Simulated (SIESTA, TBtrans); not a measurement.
# Transport through 1 layer of Al in Au(100), on the host's in-plane sites, first of a series, part 2 of 2

Aim: the trend of the conductance over a series that starts from 1 layer of Al in Au(100), on the host's in-plane sites. The current runs along the third cell vector; the first and last atoms are layers of the leads.

SIESTA 5.4.2 and TBtrans 5.4.2; PBE, numerical atomic orbitals (SZP), PseudoDojo norm-conserving files converted to PSML; Green functions with half-infinite leads (the session's first sound run).

So far, conductance (G₀): step 4 (T(E) at 0 V, 14 atoms, case layers 1) 0.742; step 6 (2 layers of Al in Au(100), on the host's in-plane sites, case …) 0.642; step 8 (16 atoms, case layers 3) 0.632.

## Step 10: T(E) at 0 V, 16 atoms, case layers 4

This step: PBE, numerical atomic orbitals (SZP), PseudoDojo norm-conserving files converted to PSML; Hamiltonian of the periodic cell between leads' self-energies (TBtrans 5.4.2).

The input, TBT.fdf:

```
TS.Voltage 0 eV
TBT.HS DEV.TSHS
%block TBT.k
  18 0 0 0.0
  0 18 0 0.0
  0 0 1 0.0
%endblock TBT.k
%block TBT.Contour.line
  from -1.02 eV to 1.02 eV
  delta 0.04 eV
  method mid-rule
%endblock TBT.Contour.line
TBT.T.Bulk true
TBT.DOS.Gf true
TBT.T.Eig 0
TBT.Elecs.Eta 0.0001 eV
%include DEV.fdf
```

Launch:

```console
OMP_NUM_THREADS=1 mpirun -n 4 tbtrans TBT.fdf > s3.tbt0.out
```

Elapsed: 38 s, on 4 MPI ranks of Arm Neoverse V1, shared host; peak memory 0.23 GiB.

One spin. Table of transmission by energy, zero at the Fermi level:

energy (eV), transmission and a bar from the least value:
```
   -1.000      0.592 ########################
   -0.920      0.590 #######################
   -0.800      0.601 ##########################
   -0.760      0.615 ##############################
   -0.720      0.589 #######################
   -0.600      0.560 ###############
   -0.520      0.520 ####
   -0.440      0.506 #
   -0.320      0.545 ###########
   -0.240      0.568 #################
   -0.160      0.544 ###########
   -0.040      0.573 ###################
    0.000      0.578 ####################
    0.040      0.569 ##################
    0.160      0.504 
    0.240      0.552 #############
    0.320      0.595 #########################
    0.360      0.613 #############################
    0.440      0.607 ############################
    0.520      0.573 ###################
    0.600      0.594 ########################
    0.720      0.535 ########
    0.800      0.548 ############
    0.920      0.530 #######
    1.000      0.546 ###########
```

The conductance is 0.571 G0, 23 % under that of the case layers 1. Per area that is a resistance of 0.00196 Ω µm², or 0.767 fΩ m² once the contact resistance of the lead's 0.9366 channels (thermal mean) is taken off.

## Step 11: Self-consistent junction, 0 V, 18 atoms, case layers 5

This step: PBE, numerical atomic orbitals (SZP), PseudoDojo norm-conserving files converted to PSML; periodic run of the junction (SIESTA 5.4.2).

System of this step: 5 layers of Al in Au(100), on the host's in-plane sites. The cell holds 18 atoms: 13 Au and 5 Al. Cell: a = 2.949 Å, b = 2.949 Å, c = 36.585 Å, α = 90.0°, β = 90.0°, γ = 90.0°. Regions: left electrode layer, 4 atoms (4 Au); scattering region, 10 atoms (5 Au and 5 Al); right electrode layer, 4 atoms (4 Au). The structure's axis is c.

Changed here: layers 5.

The input, DEV.fdf:

```
SystemLabel DEV
NumberOfAtoms 18
NumberOfSpecies 2
%block ChemicalSpeciesLabel
  1 79 Au
  2 13 Al
%endblock ChemicalSpeciesLabel
LatticeConstant 1.0 Ang
%block LatticeVectors
  2.948635 0.000000 0.000000
  0.000000 2.948635 0.000000
  0.000000 0.000000 36.585080
%endblock LatticeVectors
AtomicCoordinatesFormat Ang
%block AtomicCoordinatesAndAtomicSpecies
  0.000000 0.000000 1.042500 1
  1.474318 1.474318 3.127500 1
  0.000000 0.000000 5.212500 1
  1.474318 1.474318 7.297500 1
  0.000000 0.000000 9.382500 1
  1.474318 1.474318 11.467500 1
  0.000000 0.000000 13.458008 2
  1.474318 1.474318 15.354024 2
  0.000000 0.000000 17.250040 2
  1.474318 1.474318 19.146056 2
  0.000000 0.000000 21.042072 2
  1.474318 1.474318 23.032580 1
  0.000000 0.000000 25.117580 1
  1.474318 1.474318 27.202580 1
  0.000000 0.000000 29.287580 1
  1.474318 1.474318 31.372580 1
  0.000000 0.000000 33.457580 1
  1.474318 1.474318 35.542580 1
%endblock AtomicCoordinatesAndAtomicSpecies
XC.Functional GGA
XC.Authors PBE
PAO.BasisSize SZP
PAO.EnergyShift 0.01 Ry
PAO.SplitNorm 0.15
Mesh.Cutoff 300 Ry
ElectronicTemperature 300 K
Spin non-polarized
MaxSCFIterations 200
SCF.MustConverge true
SCF.DM.Tolerance 0.0001
SCF.H.Tolerance 0.001 eV
SCF.Mixer.Method Pulay
SCF.Mixer.Weight 0.05
SCF.Mixer.History 10
WriteMullikenPop 1
%block kgrid.MonkhorstPack
  10 0 0 0.0
  0 10 0 0.0
  0 0 2 0.0
%endblock kgrid.MonkhorstPack
%block TS.Elecs
  Left
  Right
%endblock TS.Elecs
%block TS.Elec.Left
  HS ELEC.TSHS
  chemical-potential Left
  semi-inf-direction -A3
  electrode-position 1
  bulk true
  Eta 0.0001 eV
  Out-of-core true
  tbt.Out-of-core false
%endblock TS.Elec.Left
%block TS.Elec.Right
  HS ELEC.TSHS
  chemical-potential Right
  semi-inf-direction +A3
  electrode-position end -1
  bulk true
  Eta 0.0001 eV
  Out-of-core true
  tbt.Out-of-core false
%endblock TS.Elec.Right
%block TS.ChemPots
  Left
  Right
%endblock TS.ChemPots
%block TS.ChemPot.Left
  mu V/2
  contour.eq
    begin
      C-Left
      T-Left
    end
%endblock TS.ChemPot.Left
%block TS.Contour.C-Left
  part circle
  from -130.0 eV + V/2 to -10 kT + V/2
  points 40
  method g-legendre
%endblock TS.Contour.C-Left
%block TS.Contour.T-Left
  part tail
  from prev to inf
  points 10
  method g-fermi
%endblock TS.Contour.T-Left
%block TS.ChemPot.Right
  mu -V/2
  contour.eq
    begin
      C-Right
      T-Right
    end
%endblock TS.ChemPot.Right
%block TS.Contour.C-Right
  part circle
  from -130.0 eV - V/2 to -10 kT - V/2
  points 40
  method g-legendre
%endblock TS.Contour.C-Right
%block TS.Contour.T-Right
  part tail
  from prev to inf
  points 10
  method g-fermi
%endblock TS.Contour.T-Right
TS.Elecs.Neglect.Principal true
TS.Contours.Eq.Pole 2.5 eV
%block TS.Contours.nEq
  neq
%endblock TS.Contours.nEq
%block TS.Contour.nEq.neq
  part line
  from -|V|/2 - 5 kT to |V|/2 + 5 kT
  delta 0.02 eV
  method mid-rule
%endblock TS.Contour.nEq.neq
Diag.ParallelOverK true
SaveElectrostaticPotential true
DM.UseSaveDM true
SolutionMethod diagon
TS.HS.Save true
```

Launch:

```console
OMP_NUM_THREADS=1 mpirun -n 4 siesta DEV.fdf > s4.scf0.out
```

Elapsed: 90 s, on 4 MPI ranks; peak memory 0.96 GiB.

Counted from each run's Fermi level, the end layer's on-site energies lie 0.0042 eV from those of the bulk electrode, a small step on average. The largest force on an atom between the electrode layers is 1.5 eV/Å, so this geometry lies well off its minimum at this level.

## Step 12: Transmission at zero bias, 18 atoms, case layers 5

This step: PBE, numerical atomic orbitals (SZP), PseudoDojo norm-conserving files converted to PSML; Hamiltonian of the periodic cell between leads' self-energies (TBtrans 5.4.2).

TBT.fdf is that of step 10.

Launch:

```console
OMP_NUM_THREADS=1 mpirun -n 4 tbtrans TBT.fdf > s4.tbt0.out
```

It took 39 s on 4 MPI ranks; peak memory 0.24 GiB.

One spin. The transmission by energy, zero at the Fermi level:

```
energy (eV)  transmission
     -1.000         0.538
     -0.960         0.550
     -0.920         0.539
     -0.880         0.538
     -0.800         0.527
     -0.720         0.488
     -0.640         0.529
     -0.600         0.506
     -0.520         0.545
     -0.440         0.537
     -0.360         0.513
     -0.320         0.499
     -0.240         0.522
     -0.160         0.520
     -0.120         0.523
     -0.040         0.479
      0.000         0.481
      0.040         0.488
      0.120         0.531
      0.160         0.551
      0.240         0.544
      0.320         0.540
      0.360         0.569
      0.440         0.540
      0.520         0.533
      0.600         0.535
      0.640         0.514
      0.720         0.533
      0.800         0.496
      0.880         0.545
      0.920         0.549
      1.000         0.567
```

The conductance is 0.489 G0, 0.66 times that of the case layers 1. Per area that is a resistance of 0.00230 Ω µm², or 1.10 fΩ m² once the contact resistance of the lead's 0.9366 channels (thermal mean) is taken off.

## Step 13: Self-consistent junction, 0 V, 18 atoms, case layers 6

This step: PBE, numerical atomic orbitals (SZP), PseudoDojo norm-conserving files converted to PSML; periodic run of the junction (SIESTA 5.4.2).

System of this step: 6 layers of Al in Au(100), on the host's in-plane sites. The cell holds 18 atoms: 12 Au and 6 Al. Its edges and angles: a = 2.949 Å, b = 2.949 Å, c = 36.396 Å, α = 90.0°, β = 90.0°, γ = 90.0°. Regions: left electrode layer, 4 atoms (4 Au); scattering region, 10 atoms (4 Au and 6 Al); right electrode layer, 4 atoms (4 Au). The structure's axis is c.

Changed here: layers 6.

Changes to DEV.fdf since step 11:

```diff
@@ -11,3 +11,3 @@
   0.000000 2.948635 0.000000
-  0.000000 0.000000 36.585080
+  0.000000 0.000000 36.396096
 %endblock LatticeVectors
@@ -26,9 +26,9 @@
   0.000000 0.000000 21.042072 2
-  1.474318 1.474318 23.032580 1
-  0.000000 0.000000 25.117580 1
-  1.474318 1.474318 27.202580 1
-  0.000000 0.000000 29.287580 1
-  1.474318 1.474318 31.372580 1
-  0.000000 0.000000 33.457580 1
-  1.474318 1.474318 35.542580 1
+  1.474318 1.474318 22.938088 2
+  0.000000 0.000000 24.928596 1
+  1.474318 1.474318 27.013596 1
+  0.000000 0.000000 29.098596 1
+  1.474318 1.474318 31.183596 1
+  0.000000 0.000000 33.268596 1
+  1.474318 1.474318 35.353596 1
 %endblock AtomicCoordinatesAndAtomicSpecies
```

Launch:

```console
OMP_NUM_THREADS=1 mpirun -n 4 siesta DEV.fdf > s5.scf0.out
```

Run time: 74 s. Hardware: 4 MPI ranks; peak memory 0.98 GiB.

Counted from each run's Fermi level, the end layer's on-site energies lie 0.0041 eV from those of the bulk electrode, a small step on average. The largest force on an atom between the electrode layers is 1.5 eV/Å, so this geometry lies well off its minimum at this level.

## Step 14: Transmission at zero bias, 18 atoms, case layers 6

This step: PBE, numerical atomic orbitals (SZP), PseudoDojo norm-conserving files converted to PSML; Hamiltonian of the periodic cell between leads' self-energies (TBtrans 5.4.2).

TBT.fdf is that of step 12.

Launch:

```console
OMP_NUM_THREADS=1 mpirun -n 4 tbtrans TBT.fdf > s5.tbt0.out
```

Run time: 39 s. Hardware: 4 MPI ranks; peak memory 0.25 GiB.

One spin. Transmission against energy, zero at the Fermi level:

energy (eV), transmission and a bar from the least value:
```
   -1.000      0.527 ################
   -0.960      0.535 ###################
   -0.880      0.568 ##############################
   -0.840      0.564 ############################
   -0.800      0.510 ###########
   -0.720      0.523 ###############
   -0.680      0.500 #######
   -0.640      0.541 #####################
   -0.600      0.554 #########################
   -0.560      0.549 ########################
   -0.520      0.543 #####################
   -0.440      0.544 ######################
   -0.400      0.545 ######################
   -0.360      0.537 ###################
   -0.280      0.497 ######
   -0.240      0.496 ######
   -0.200      0.504 #########
   -0.120      0.478 
   -0.080      0.506 #########
   -0.040      0.524 ###############
    0.000      0.517 #############
    0.040      0.514 ############
    0.080      0.550 ########################
    0.120      0.546 #######################
    0.200      0.535 ###################
    0.240      0.530 #################
    0.280      0.523 ###############
    0.320      0.538 ####################
    0.360      0.528 #################
    0.400      0.492 #####
    0.440      0.504 #########
    0.520      0.508 ##########
    0.560      0.530 #################
    0.640      0.509 ##########
    0.680      0.504 #########
    0.720      0.492 #####
    0.800      0.485 ##
    0.840      0.479 #
    0.880      0.491 ####
    0.960      0.478 
    1.000      0.505 #########
```

The conductance is 0.519 G0, 30 % under that of the case layers 1. Per area that is a resistance of 0.00216 Ω µm², or 0.963 fΩ m² once the contact resistance of the lead's 0.9366 channels (thermal mean) is taken off.

## Step 15: Comparing the runs

Results by setting:

```
    case  conductance (G₀)
layers 1            0.7421
layers 2            0.6424
layers 3            0.6323
layers 4            0.5711
layers 5            0.4888
layers 6            0.5193
```

The runs together. Transmission against energy, zero at the Fermi level:

| energy (eV) | layers 1 | layers 2 | layers 3 | layers 4 | layers 5 | layers 6 |
| --- | --- | --- | --- | --- | --- | --- |
| -1.000 | 0.662 | 0.599 | 0.561 | 0.592 | 0.538 | 0.527 |
| -0.920 | 0.639 | 0.582 | 0.565 | 0.590 | 0.539 | 0.532 |
| -0.840 | 0.659 | 0.598 | 0.583 | 0.605 | 0.534 | 0.564 |
| -0.760 | 0.662 | 0.584 | 0.575 | 0.615 | 0.533 | 0.511 |
| -0.680 | 0.680 | 0.573 | 0.579 | 0.579 | 0.519 | 0.500 |
| -0.600 | 0.662 | 0.619 | 0.612 | 0.560 | 0.506 | 0.554 |
| -0.520 | 0.678 | 0.639 | 0.613 | 0.520 | 0.545 | 0.543 |
| -0.440 | 0.684 | 0.627 | 0.630 | 0.506 | 0.537 | 0.544 |
| -0.360 | 0.684 | 0.620 | 0.582 | 0.530 | 0.513 | 0.537 |
| -0.280 | 0.694 | 0.648 | 0.561 | 0.558 | 0.493 | 0.497 |
| -0.200 | 0.733 | 0.641 | 0.587 | 0.556 | 0.529 | 0.504 |
| -0.120 | 0.736 | 0.640 | 0.585 | 0.552 | 0.523 | 0.478 |
| -0.040 | 0.739 | 0.641 | 0.630 | 0.573 | 0.479 | 0.524 |
| 0.000 | 0.746 | 0.640 | 0.630 | 0.578 | 0.481 | 0.517 |
| 0.040 | 0.740 | 0.643 | 0.639 | 0.569 | 0.488 | 0.514 |
| 0.080 | 0.752 | 0.649 | 0.642 | 0.560 | 0.504 | 0.550 |
| 0.120 | 0.749 | 0.670 | 0.651 | 0.537 | 0.531 | 0.546 |
| 0.200 | 0.736 | 0.675 | 0.657 | 0.536 | 0.549 | 0.535 |
| 0.280 | 0.726 | 0.713 | 0.643 | 0.573 | 0.530 | 0.523 |
| 0.360 | 0.738 | 0.696 | 0.608 | 0.613 | 0.569 | 0.528 |
| 0.440 | 0.752 | 0.706 | 0.633 | 0.607 | 0.540 | 0.504 |
| 0.520 | 0.759 | 0.665 | 0.639 | 0.573 | 0.533 | 0.508 |
| 0.600 | 0.785 | 0.700 | 0.652 | 0.594 | 0.535 | 0.496 |
| 0.680 | 0.815 | 0.715 | 0.662 | 0.560 | 0.514 | 0.504 |
| 0.760 | 0.807 | 0.690 | 0.657 | 0.542 | 0.493 | 0.491 |
| 0.840 | 0.791 | 0.675 | 0.634 | 0.552 | 0.514 | 0.479 |
| 0.920 | 0.822 | 0.682 | 0.630 | 0.530 | 0.549 | 0.477 |
| 1.000 | 0.818 | 0.696 | 0.636 | 0.546 | 0.567 | 0.505 |

## Step 16: Trend over the series

This step: conductance over a series of junctions (SIESTA post-processed).

The members are gathered to read the trend.

Conductance against layers:

| layers | conductance (G0 = 2e²/h, a cell) |
| --- | --- |
| 1.00 | 0.742 |
| 2.00 | 0.642 |
| 3.00 | 0.632 |
| 4.00 | 0.571 |
| 5.00 | 0.489 |
| 6.00 | 0.519 |

## Step 17: Outcome

| Quantity | Value |
| --- | --- |
| conductance, layers 1 | 0.742 G₀ |
| conductance, layers 6 | 0.519 G₀ |

The conductance goes from 0.742 to 0.519 G0 as the number of layers goes from 1 to 6, not monotonically: its largest value, 0.742 G0, lies at 1 and its least, 0.489 G0, at 5. In the case layers 1 the junction passes 79 % of what the lead's channels allow. The geometry stands as built, unrelaxed. The transverse mesh and the energy step were not refined, so the conductance is not shown to be converged. The film keeps the host's in-plane lattice and layer stacking, a strained phase that need not be stable. Spin-orbit coupling is left out. Of the session's 22 records, 8 are not shown: repeated electrode runs and relaxations, cycles of the same form as earlier ones, some side tests of settings, or summaries that rest on unsound runs.

[Logs are printed without paths, hosts, clocks, repeated set-up lines and the standing remarks that a program may print on its own settings, such as how far it seeks lower states.]

[Hosts, paths, dates, database ids (printed as entryN), source tags and the programs' standing remarks are cut or masked in the printed files.]
